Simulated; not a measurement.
# Al(111) + 1 layer Cd(0001) / 4.0 Å vacuum / Al(111) under bias

How does Al(111) + 1 layer Cd(0001) / 4.0 Å vacuum / Al(111) conduct as the bias rises, and where does the voltage fall?

Main program and level: unnamed code; plane-wave DFT, PBE, PAW files; density and current solved under bias between two reservoirs (Landauer), atoms on ideal sites; PAW set soft_1.

**1. Set-up**

The cell holds 23 atoms: 22 Al and 1 Cd. Its edges and angles: a = 2.862 Å, b = 2.862 Å, c = 67.432 Å, α = 90.0°, β = 90.0°, γ = 120.0°. It derives from Al and Cd. Regions: left lead, 12 atoms (11 Al and 1 Cd); right lead, 11 atoms (11 Al). Vacuum lies along c.

**2. Current against voltage**

The density is solved on a 8×8 mesh with one point along the slab's normal, since vacuum closes the cell; the transmission takes a finer 18×18 mesh, because tunnelling weighs small parts of the zone. The current is taken at 300 K, and the energy step of 0.036 eV resolves that Fermi function; the density is filled with the wider smearing of 0.1 eV, which the coarser mesh needs. The outer part of each lead acts as a reservoir. Both signs of the bias are run because the two electrodes differ.

input.yaml reads:

```yaml
crystal:
  lattice:
    - [2.862347037, 0.0, 0.0]
    - [-1.4311735185, 2.4788652485, 0.0]
    - [0.0, 0.0, 67.4315637198]
  atoms:
    - { symbol: Al, position: [0.0, 0.0, 0.1038089526] }
    - { symbol: Al, position: [0.3333333333, 0.6666666667, 0.138467745] }
    - { symbol: Al, position: [0.6666666667, 0.3333333333, 0.1731265374] }
    - { symbol: Al, position: [0.0, 0.0, 0.2077853298] }
    - { symbol: Al, position: [0.3333333333, 0.6666666667, 0.2424441222] }
    - { symbol: Al, position: [0.6666666667, 0.3333333333, 0.2771029146] }
    - { symbol: Al, position: [0.0, 0.0, 0.3117617071] }
    - { symbol: Al, position: [0.3333333333, 0.6666666667, 0.3464204995] }
    - { symbol: Al, position: [0.6666666667, 0.3333333333, 0.3810792919] }
    - { symbol: Al, position: [0.0, 0.0, 0.4157380843] }
    - { symbol: Al, position: [0.3333333333, 0.6666666667, 0.4503968767] }
    - { symbol: Cd, position: [0.6666666667, 0.3333333333, 0.4902837218] }
    - { symbol: Al, position: [0.3333333333, 0.6666666667, 0.5496031233] }
    - { symbol: Al, position: [0.6666666667, 0.3333333333, 0.5842619157] }
    - { symbol: Al, position: [0.0, 0.0, 0.6189207081] }
    - { symbol: Al, position: [0.3333333333, 0.6666666667, 0.6535795005] }
    - { symbol: Al, position: [0.6666666667, 0.3333333333, 0.6882382929] }
    - { symbol: Al, position: [0.0, 0.0, 0.7228970854] }
    - { symbol: Al, position: [0.3333333333, 0.6666666667, 0.7575558778] }
    - { symbol: Al, position: [0.6666666667, 0.3333333333, 0.7922146702] }
    - { symbol: Al, position: [0.0, 0.0, 0.8268734626] }
    - { symbol: Al, position: [0.3333333333, 0.6666666667, 0.861532255] }
    - { symbol: Al, position: [0.6666666667, 0.3333333333, 0.8961910474] }
kpoints:
  mp_grid: { grid: [8, 8, 1] }
hamiltonian:
  xc: pbe
  pseudopotentials: { kind: paw, paw: { folder: soft_1 } }
scf:
  occupations: { method: fermi_dirac, width: 0.1 }
  max_iter: 80
output:
  current_voltage:
    leads: [[4, 5], [16, 17]]
    bias: [0.5, -0.5, 1.0, -1.0]
    kmesh: [18, 18]
    de: 0.036
    electrode_ends: [11, 12]
  write_potential: true
  write_density: true
  volumetric_format: npy
  elf: true
```

Command:

```bash
$ dft run input.yaml --threads 4 --pin off --max-ram 15360MiB --backend cpu --events-out ev --progress --plain --runs-dir out
```

Numbers of over 12 decimals in the logs are rounded to 6 here.

The log of the run:

```text
Engine: dft, aarch64-unknown-linux-gnu
Pseudopotentials: kind: paw
Pseudopotential: Al, paw, valence charge 3, recommended cutoff 420 eV (normal), soft_1/Al.paw
Pseudopotential: Cd, paw, valence charge 20, recommended cutoff 420 eV (normal), soft_1/Cd.paw
Functional definition: PBE
  parameter kappa = 0.804
  parameter beta = 0.066725
  exchange = pbe_x(kappa = kappa, mu = beta*pi^2/3)
  correlation = pbe_c(beta = beta)
Crystal: 23 atoms, lattice volume = 478.452 Å³
Basis set: ecut = 420 eV, 9381 PW (Γ)
Bands: 66, of which v1, the nominal top of the filled ones, is band 43 counted from 1 (42 counted from 0)
Symmetry: 6 space group operations
Space group: P3m1 (ITA 156), of the structure as read, at distance tolerance 7.8e-5 Å
k-points: 10 of 64 (time reversal used)
Non-local potential: Al, projectors of the file, l = 0: 2, l = 1: 2, l = 2: 1
Non-local potential: Cd, projectors of the file, l = 0: 3, l = 1: 2, l = 2: 2, l = 3: 1
PAW form: soft (Blöchl's): semilocal exchange-correlation on the pseudo side does not see the compensation charge
PAW one-centre angular grid: Al, 110 points (default); XC on 64 Gauss nodes
PAW one-centre angular grid: Cd, 590 points (default); XC on 64 Gauss nodes
Initial wavefunctions: pseudopotential atomic-orbital guess
Functional: x = pbe(κ = 0.804, μ = 0.219515), c = pbe(β = 0.066725)
SCF iter   1: F=—  HF=-20081.425139 eV  |F-HF|=—  |Δ(HF+E_count)|=         —  Δρ=2.53e-2  dr2=9.20e1  ethr=3.10e-3  ⟨swp⟩=12.4  Hψ=3944  notcnv=0  defer=10
preconditioner: auto → LDOS  [metal: Δε(μ)=0.006 eV  Ē_g=7.370 eV  σ=0.100 eV  W_gap=0.01  n_scr=42 (ndim 8)  ℏωp=15.0 eV  f_vac=0.139  D(μ)=9.26/eV (n_scr^D=40)  β→1.0]
SCF iter   2: F=—  HF=-20078.513057 eV  |F-HF|=—  |Δ(HF+E_count)|=    2.91e0  Δρ=1.01e-2  dr2=2.10e0  ethr=3.10e-3  ⟨swp⟩=6.1  Hψ=1745  notcnv=0  defer=72
SCF iter   3: F=—  HF=-20078.491819 eV  |F-HF|=—  |Δ(HF+E_count)|=   2.12e-2  Δρ=7.74e-3  dr2=3.22e-1  ethr=2.45e-3  ⟨swp⟩=3.8  Hψ=1390  notcnv=0  defer=69
SCF iter   4: F=—  HF=-20078.404547 eV  |F-HF|=—  |Δ(HF+E_count)|=   8.73e-2  Δρ=1.59e-3  dr2=1.73e-2  ethr=3.74e-4  ⟨swp⟩=2.3  Hψ=1235  notcnv=0  defer=69
SCF iter   5: F=—  HF=-20078.401298 eV  |F-HF|=—  |Δ(HF+E_count)|=   3.25e-3  Δρ=2.66e-4  dr2=1.18e-3  ethr=2.01e-5  ⟨swp⟩=2.1  Hψ=1218  notcnv=0  defer=69
SCF iter   6: F=—  HF=-20078.401384 eV  |F-HF|=—  |Δ(HF+E_count)|=   8.63e-5  Δρ=1.17e-4  dr2=1.47e-4  ethr=1.37e-6  ⟨swp⟩=2.1  Hψ=935  notcnv=0  defer=69
SCF iter   7: F=—  HF=-20078.401393 eV  |F-HF|=—  |Δ(HF+E_count)|=   9.09e-6  Δρ=3.16e-5  dr2=7.42e-6  ethr=1.71e-7  ⟨swp⟩=2.1  Hψ=989  notcnv=0  defer=69
SCF iter   8: F=—  HF=-20078.401407 eV  |F-HF|=—  |Δ(HF+E_count)|=   1.40e-5  Δρ=7.13e-6  dr2=5.81e-7  ethr=8.63e-9  ⟨swp⟩=2.7  Hψ=1164  notcnv=0  defer=69
SCF iter   9: F=-20078.401407 eV  HF=-20078.401407 eV  |F-HF|=1.06e-8  |Δ(HF+E_count)|=   7.58e-8  Δρ=1.63e-6  dr2=3.51e-8  ethr=1.16e-10  ⟨swp⟩=32.8  Hψ=4585  notcnv=0
SCF 1 converged in 9 iterations: F = -20078.401407 eV  dr2 = 3.51e-8
  greatest PAW one-centre occupation: 1.000 electrons in one spin orbital (limit 2), on the Cd atom at site 11 (counted from 0), in its partial waves of l = 0
bias +0 V, iteration  1: dr2 2.26e-1 eV, mean Fermi level 5.8853 eV
bias +0 V, iteration  2: dr2 7.06e-4 eV, mean Fermi level 5.8828 eV
bias +0 V, iteration  3: dr2 3.47e-5 eV, mean Fermi level 5.8828 eV
bias +0 V, iteration  4: dr2 3.29e-6 eV, mean Fermi level 5.8828 eV
bias +0 V, iteration  5: dr2 5.49e-7 eV, mean Fermi level 5.8828 eV
bias +0 V, iteration  6: dr2 3.37e-8 eV, mean Fermi level 5.8828 eV
bias +0.5 V, iteration  1: dr2 9.93e1 eV, mean Fermi level 5.8819 eV
bias +0.5 V, iteration  2: dr2 6.38e0 eV, mean Fermi level 5.8774 eV
bias +0.5 V, iteration  3: dr2 1.17e-1 eV, mean Fermi level 5.8722 eV
bias +0.5 V, iteration  4: dr2 8.79e-4 eV, mean Fermi level 5.8735 eV
bias +0.5 V, iteration  5: dr2 3.32e-5 eV, mean Fermi level 5.8735 eV
bias +0.5 V, iteration  6: dr2 1.16e-5 eV, mean Fermi level 5.8736 eV
bias +0.5 V, iteration  7: dr2 3.88e-7 eV, mean Fermi level 5.8737 eV
bias +0.5 V, iteration  8: dr2 1.19e-7 eV, mean Fermi level 5.8737 eV
bias +0.5 V, iteration  9: dr2 7.12e-9 eV, mean Fermi level 5.8737 eV
bias -0.5 V, iteration  1: dr2 2.49e-2 eV, mean Fermi level 5.8855 eV
bias -0.5 V, iteration  2: dr2 2.50e-3 eV, mean Fermi level 5.8867 eV
bias -0.5 V, iteration  3: dr2 1.34e-4 eV, mean Fermi level 5.8872 eV
bias -0.5 V, iteration  4: dr2 1.96e-6 eV, mean Fermi level 5.8874 eV
bias -0.5 V, iteration  5: dr2 2.85e-7 eV, mean Fermi level 5.8874 eV
bias -0.5 V, iteration  6: dr2 4.40e-8 eV, mean Fermi level 5.8874 eV
bias +1 V, iteration  1: dr2 2.08e-1 eV, mean Fermi level 5.8638 eV
bias +1 V, iteration  2: dr2 2.67e-3 eV, mean Fermi level 5.8678 eV
bias +1 V, iteration  3: dr2 2.45e-4 eV, mean Fermi level 5.8687 eV
bias +1 V, iteration  4: dr2 7.67e-6 eV, mean Fermi level 5.8690 eV
bias +1 V, iteration  5: dr2 5.02e-6 eV, mean Fermi level 5.8690 eV
bias +1 V, iteration  6: dr2 2.40e-7 eV, mean Fermi level 5.8691 eV
bias +1 V, iteration  7: dr2 1.75e-8 eV, mean Fermi level 5.8691 eV
bias -1 V, iteration  1: dr2 1.20e-1 eV, mean Fermi level 5.8913 eV
bias -1 V, iteration  2: dr2 1.54e-2 eV, mean Fermi level 5.8945 eV
bias -1 V, iteration  3: dr2 1.10e-3 eV, mean Fermi level 5.8956 eV
bias -1 V, iteration  4: dr2 2.48e-5 eV, mean Fermi level 5.8962 eV
bias -1 V, iteration  5: dr2 3.20e-6 eV, mean Fermi level 5.8963 eV
bias -1 V, iteration  6: dr2 2.00e-6 eV, mean Fermi level 5.8963 eV
bias -1 V, iteration  7: dr2 3.46e-7 eV, mean Fermi level 5.8963 eV
bias -1 V, iteration  8: dr2 1.34e-8 eV, mean Fermi level 5.8963 eV
transmission: 115 of 1147 steps passed
transmission: 231 of 1147 steps passed
[...]
transmission: 1147 of 1147 steps passed
WARN: The output density's exchange-correlation potential varies sharply where the density is thin. Do not read a vacuum level from v_tot or v_xc, or from such a field of the output density. On a cell that repeats whose density bears no net charge and no dipole along the vacuum's axis use v_es (v_loc + v_h of the components); under efield.dipole_correction with no amplitude use v_es + v_field, which holds any externa [...]
SCF converged after 9 iterations
Free energy (F): -20078.401407 eV
Harris-Foulkes:  -20078.401407 eV  (|F-HF|=1.06e-8)
Internal energy: -20078.100855 eV  (E = F + TS)
E sigma→0 (E₀):  -20078.251131 eV
Entropy (-TS):   -0.300552 eV (-13.067 meV/atom)
Fermi energy:    5.873644 eV
--- Per-component energies (eV) ---
  E_band       = -466.664878
  E_kinetic    = 928.669301
  E_local      = -84381.794377  (includes V_loc(G=0)·N_el)
  E_nonlocal   = 337.998357
  E_hartree    = 42056.126299
  E_xc         = -982.276739
  E_vxc        = -833.297022  (∫ρ·V_xc dr)
  E_paw        = -14423.719504  (= ΣΔE_a)
  E_vpaw       = -630.498396  (= ΣTr[D̂ρ^β])
  E_aug_tail   = 0.000277  (compensation charges beyond the density's cutoff)
  E_ewald      = 36386.895531
  E_smearing   = -0.300552  (= −TS)
  E_closure    = -0.000000  (closes the sum)
  Σ components = -20078.401407   (vs F -20078.401407, Δ=0.00e0)
--- Band table (eV; the first three rows and the last of 10) ---
  k-point 0: bands = [... 39 lower, 5.6616, 6.4001, 6.9664, 7.6385, 8.2518, 8.8432, 9.3228, 9.8342, ... 19 higher]
  k-point 1: bands = [... 39 lower, 6.0037, 6.7580, 7.3001, 7.9813, 8.5766, 9.1735, 9.6563, 10.1650, ... 19 higher]
  k-point 2: bands = [... 39 lower, 6.8859, 7.4765, 7.7041, 7.9710, 8.1197, 8.3652, 8.3881, 8.4033, ... 19 higher]
  k-point 9: bands = [... 39 lower, 4.6673, 4.7801, 4.8039, 4.8339, 5.0010, 5.0530, 5.0701, 5.2429, ... 19 higher]
--- Current–voltage curve ---
  leads      : [4, 5] from 7.00 to 30.37 and [16, 17] from 37.06 to 60.43 Å, reservoirs outside 21.87 and 45.56
  electrodes : end at 33.06 and 37.06 Å
  density    : 106 bands, filled at a thermal energy of 1.000e-1 eV; current at 300 K
  bias (V)   current (A)   every other point   every other energy   edges, levels   drop (V)   electrons moved   misfit (meV)   iterations
        +0      0.0000e0            0.0000e0             0.0000e0        0.0000e0     +0.000            0.00e0           33.8   6
      +0.5     1.1985e-5           1.2053e-5            1.2002e-5      7.5260e-10     +0.397           8.75e-3           32.1   9
      -0.5    -1.1950e-5          -1.1721e-5           -1.1966e-5       1.5850e-9     -0.395          -8.36e-3           29.9   6
        +1     2.4015e-5           2.3874e-5            2.4025e-5       1.2750e-9     +0.804           1.74e-2           33.4   7
        -1    -2.4295e-5          -2.4489e-5           -2.4321e-5      7.2397e-10     -0.803          -1.68e-2           24.3   8
  At 0 V the conductance is 2.3039e-5 S, 3.2471e14 S/m².
```

The job ended after 3.5 min (4 threads of Arm Neoverse V2, shared host; peak memory 1.6 GiB; 13 min of CPU time).

The column dr2 measures how far the density is from self-consistency, as an energy; F and HF (Harris–Foulkes) agree once it is small.

Numbers from this step:

```
free energy                               : -20078.4014 eV
energy at zero smearing                   : -20078.2511 eV
Fermi energy                              : 5.874 eV
conductance at 0 V                        : 3.25e14 S/m²
conductance at 0 V per cell               : 0.2974 G₀
current at 0.5 V                          : 1.20e-5 A
voltage drop at 0.5 V                     : 0.3967 V
current at -0.5 V                         : -1.20e-5 A
voltage drop at -0.5 V                    : -0.3955 V
current at 1 V                            : 2.40e-5 A
voltage drop at 1 V                       : 0.8043 V
current at -1 V                           : -2.43e-5 A
voltage drop at -1 V                      : -0.8031 V
cell area                                 : 7.095 Å²
I/V at the lowest positive bias, per cell : 0.3094 G₀
```

Cell area 7.095 Å². The current through one cell, I by bias:

| bias (V) | current through one cell, I (μA) |
| --- | --- |
| -1.000 | -24.3 |
| -0.500 | -12.0 |
| 0.000 | 0 |
| 0.500 | 12.0 |
| 1.000 | 24.0 |

Curves for up to five of the biases; the window between the two Fermi levels is ±V/2. Transmission per spin, zone mean against energy, zero at the mean Fermi level; read off at these points:

| energy (eV) | 0 V | 0.5 V | -0.5 V | 1 V | -1 V |
| --- | --- | --- | --- | --- | --- |
| -0.792 | - | - | - | 0.258 | 0.257 |
| -0.684 | - | - | - | 0.265 | 0.262 |
| -0.576 | - | - | - | 0.256 | 0.286 |
| -0.468 | - | 0.276 | 0.297 | 0.260 | 0.277 |
| -0.324 | - | 0.289 | 0.308 | 0.276 | 0.301 |
| -0.216 | 0.286 | 0.295 | 0.322 | 0.285 | 0.301 |
| -0.108 | 0.290 | 0.310 | 0.312 | 0.304 | 0.340 |
| 0.000 | 0.319 | 0.302 | 0.284 | 0.319 | 0.317 |
| 0.108 | 0.300 | 0.314 | 0.302 | 0.325 | 0.315 |
| 0.216 | 0.302 | 0.311 | 0.329 | 0.343 | 0.306 |
| 0.324 | - | 0.332 | 0.321 | 0.357 | 0.313 |
| 0.468 | - | 0.360 | 0.336 | 0.330 | 0.339 |
| 0.576 | - | - | - | 0.347 | 0.345 |
| 0.684 | - | - | - | 0.361 | 0.362 |
| 0.792 | - | - | - | 0.368 | 0.358 |

Open channels of the leads at 0 V, zone mean against energy, zero at the Fermi level:

| energy (eV) | channels left | channels right |
| --- | --- | --- |
| -0.288 | 1.24 | 1.24 |
| -0.252 | 1.28 | 1.28 |
| -0.216 | 1.28 | 1.28 |
| -0.180 | 1.28 | 1.32 |
| -0.144 | 1.35 | 1.35 |
| -0.108 | 1.32 | 1.32 |
| -0.072 | 1.32 | 1.32 |
| -0.036 | 1.30 | 1.30 |
| 0.000 | 1.34 | 1.34 |
| 0.036 | 1.37 | 1.37 |
| 0.072 | 1.37 | 1.37 |
| 0.108 | 1.37 | 1.37 |
| 0.144 | 1.37 | 1.37 |
| 0.180 | 1.30 | 1.30 |
| 0.216 | 1.37 | 1.37 |
| 0.252 | 1.37 | 1.37 |
| 0.288 | 1.43 | 1.43 |

The Hartree potential energy less that at 0 V, planar mean by z:

| z (Å) | 0.5 V (eV) | -0.5 V (eV) | 1 V (eV) | -1 V (eV) |
| --- | --- | --- | --- | --- |
| 2.5 | 0.102 | -0.119 | 0.203 | -0.240 |
| 5.0 | 0.215 | -0.219 | 0.430 | -0.448 |
| 7.5 | 0.239 | -0.237 | 0.480 | -0.477 |
| 10.0 | 0.233 | -0.232 | 0.470 | -0.469 |
| 12.5 | 0.227 | -0.230 | 0.457 | -0.459 |
| 15.0 | 0.218 | -0.218 | 0.438 | -0.438 |
| 17.5 | 0.207 | -0.205 | 0.419 | -0.412 |
| 20.0 | 0.196 | -0.189 | 0.395 | -0.379 |
| 22.5 | 0.195 | -0.188 | 0.394 | -0.383 |
| 25.0 | 0.199 | -0.187 | 0.405 | -0.382 |
| 27.5 | 0.191 | -0.182 | 0.377 | -0.364 |
| 30.0 | 0.196 | -0.191 | 0.392 | -0.384 |
| 32.5 | 0.181 | -0.163 | 0.372 | -0.328 |
| 35.0 | -0.0112 | 0.0177 | -0.0112 | 0.0296 |
| 37.5 | -0.202 | 0.195 | -0.398 | 0.394 |
| 40.0 | -0.198 | 0.198 | -0.395 | 0.400 |
| 42.5 | -0.197 | 0.198 | -0.398 | 0.404 |
| 45.0 | -0.199 | 0.205 | -0.404 | 0.415 |
| 47.5 | -0.210 | 0.211 | -0.418 | 0.427 |
| 50.0 | -0.224 | 0.224 | -0.450 | 0.451 |
| 52.5 | -0.237 | 0.233 | -0.477 | 0.468 |
| 55.0 | -0.248 | 0.243 | -0.496 | 0.487 |
| 57.5 | -0.251 | 0.250 | -0.507 | 0.502 |
| 60.0 | -0.256 | 0.256 | -0.514 | 0.513 |
| 62.5 | -0.232 | 0.228 | -0.479 | 0.456 |
| 65.0 | -0.129 | 0.115 | -0.268 | 0.231 |

Electrostatic potential energy in the ca plane at fractional y = 0.333, with atoms of Al and Cd within 0.2 Å of it. With pseudopotentials it is smooth inside the atoms' cores, unlike the true potential.

Ten even steps from '0' (-20 eV) to '9' (9 eV), each cell a mean:
```
78874334688777898877888730026899999877888533
88863784588888999888998500003799999988887368
99854995489989999999998400002799999999986389
88863673588888999888898510003899999988887457
78875334788767888767888741136899999877788643
57888777887545788644689876678999998644688876
46898888987434787533689988889999998633588888
57887667887545788645789875568999998755688876
```
Columns run along c (16.0 Å, from fractional 0.35 to 0.59 of the cell; values clipped at the 3rd and 97th percentile), rows up along a (2.9 Å). Atoms in or near the plane, at fractional coordinates: Al at (0.38, 0.67), Cd at (0.49, 0.67), Al at (0.58, 0.67).

ELF in the ca plane at fractional y = 0.333, with atoms of Al and Cd within 0.2 Å of it. It is the smooth field of the valence electrons, not physical close to the nuclei.

Ten even steps from '0' (0.07) to '9' (0.91), each cell a mean:
```
66565324556665434567641123321100035776555532
66662001566664322466631137742100024666556400
56661130566654212356531249953100024565556305
66663002566664322466631136642100024666556400
66555435555665444567642123321100035776555543
55555665555556655666642111111100146776555566
55445665445556666655542111122100146775544566
55555665555566655666642111111100136776555566
```
Columns run along c (16.0 Å, from fractional 0.35 to 0.59 of the cell), rows up along a (2.9 Å). Atoms in or near the plane, at fractional coordinates: Al at (0.38, 0.67), Cd at (0.49, 0.67), Al at (0.58, 0.67).

Valence density in the ca plane at fractional y = 0.333, with atoms of Al and Cd within 0.2 Å of it. It is the smooth field of the valence electrons, not physical close to the nuclei.

Ten steps, logarithmic in the rise over the least value, from '0' (0 e/Å³) to '9' (22 e/Å³), each cell a mean:
```
11111111111111100111100136642000000111111111
11111000111111000011101268974100000011111100
11110000111111000011101369984100000011111100
11111000111111000111101258873100000011111100
11111111111111101111100135542000000111111111
11111111111111111111100012210000000111111111
11111111111111111111100011110000000111111111
11111111111111111111100012211000000111111111
```
Columns run along c (16.0 Å, from fractional 0.35 to 0.59 of the cell), rows up along a (2.9 Å). Atoms in or near the plane, at fractional coordinates: Al at (0.38, 0.67), Cd at (0.49, 0.67), Al at (0.58, 0.67).

The biased cycles converged, and the potential of a lead differs from one period to the next by at most 34 meV, within some hundredths of an eV as wanted.

By hand: at 1 V the transmission averages 0.310 per spin between −V/2 and V/2, so I ≈ G0 T V = 7.748×10⁻⁵ S × 0.310 × 1 V = 2.4e-5 A, against 2.4e-5 A from the program's sum.

**3. Differences of the sweep**

This step: plane-wave DFT, PBE, PAW files; density and current solved under bias between two reservoirs (Landauer), differences of the sweep; PAW set soft_1.

Table of dI/dV by differences by bias:

| bias (V) | dI/dV by differences (G0 a cell) |
| --- | --- |
| -0.750 | 0.319 |
| -0.250 | 0.308 |
| 0.250 | 0.309 |
| 0.750 | 0.311 |

Rectification, by row:

| \|V\| (V) | I(+V) / \|I(-V)\| |
| --- | --- |
| 0.5 | 1.003 |
| 1 | 0.9885 |

**4. Outcome**

```yaml
conductance_at_0_v: 3.2e14 S/m²
current_density_at_minus_1_v: -3.42e14 A/m²
current_density_at_minus_0p5_v: -1.68e14 A/m²
current_density_at_0p5_v: 1.69e14 A/m²
current_density_at_1_v: 3.38e14 A/m²
voltage_drop_at_1_v: 0.804 V
```

In words: The junction passes 3.4e14 A/m² at 1 V and has a conductance of 3.2e14 S/m² at 0 V. With 0.30 G0 per surface cell the junction lies between tunnelling and contact. 80.4 % of the bias falls between the cuts in the two leads at 1 V, the rest at the reservoirs. From 0.5 to 1 V in size, I/V changes by a factor of 1.0 on the positive branch (near linear) and 1.0 on the negative one (near linear). At ±1 V the two directions differ by 1.2 % (2.6 % on the half mesh), too little to show a rectification. On every other k-point the current differs by up to 1.9 % (at -0.5 V), a sign, though no proof, that the mesh serves. Cd(0001) is compressed by 3.9 % in plane to fit Al(111).

[Logs are printed without paths, hosts, clocks, repeated set-up lines and the standing remarks that a program may print on its own settings, such as how far it seeks lower states.]

[Hosts, paths, dates, database ids (printed as entryN), source tags and the programs' standing remarks are cut or masked in the printed files.]
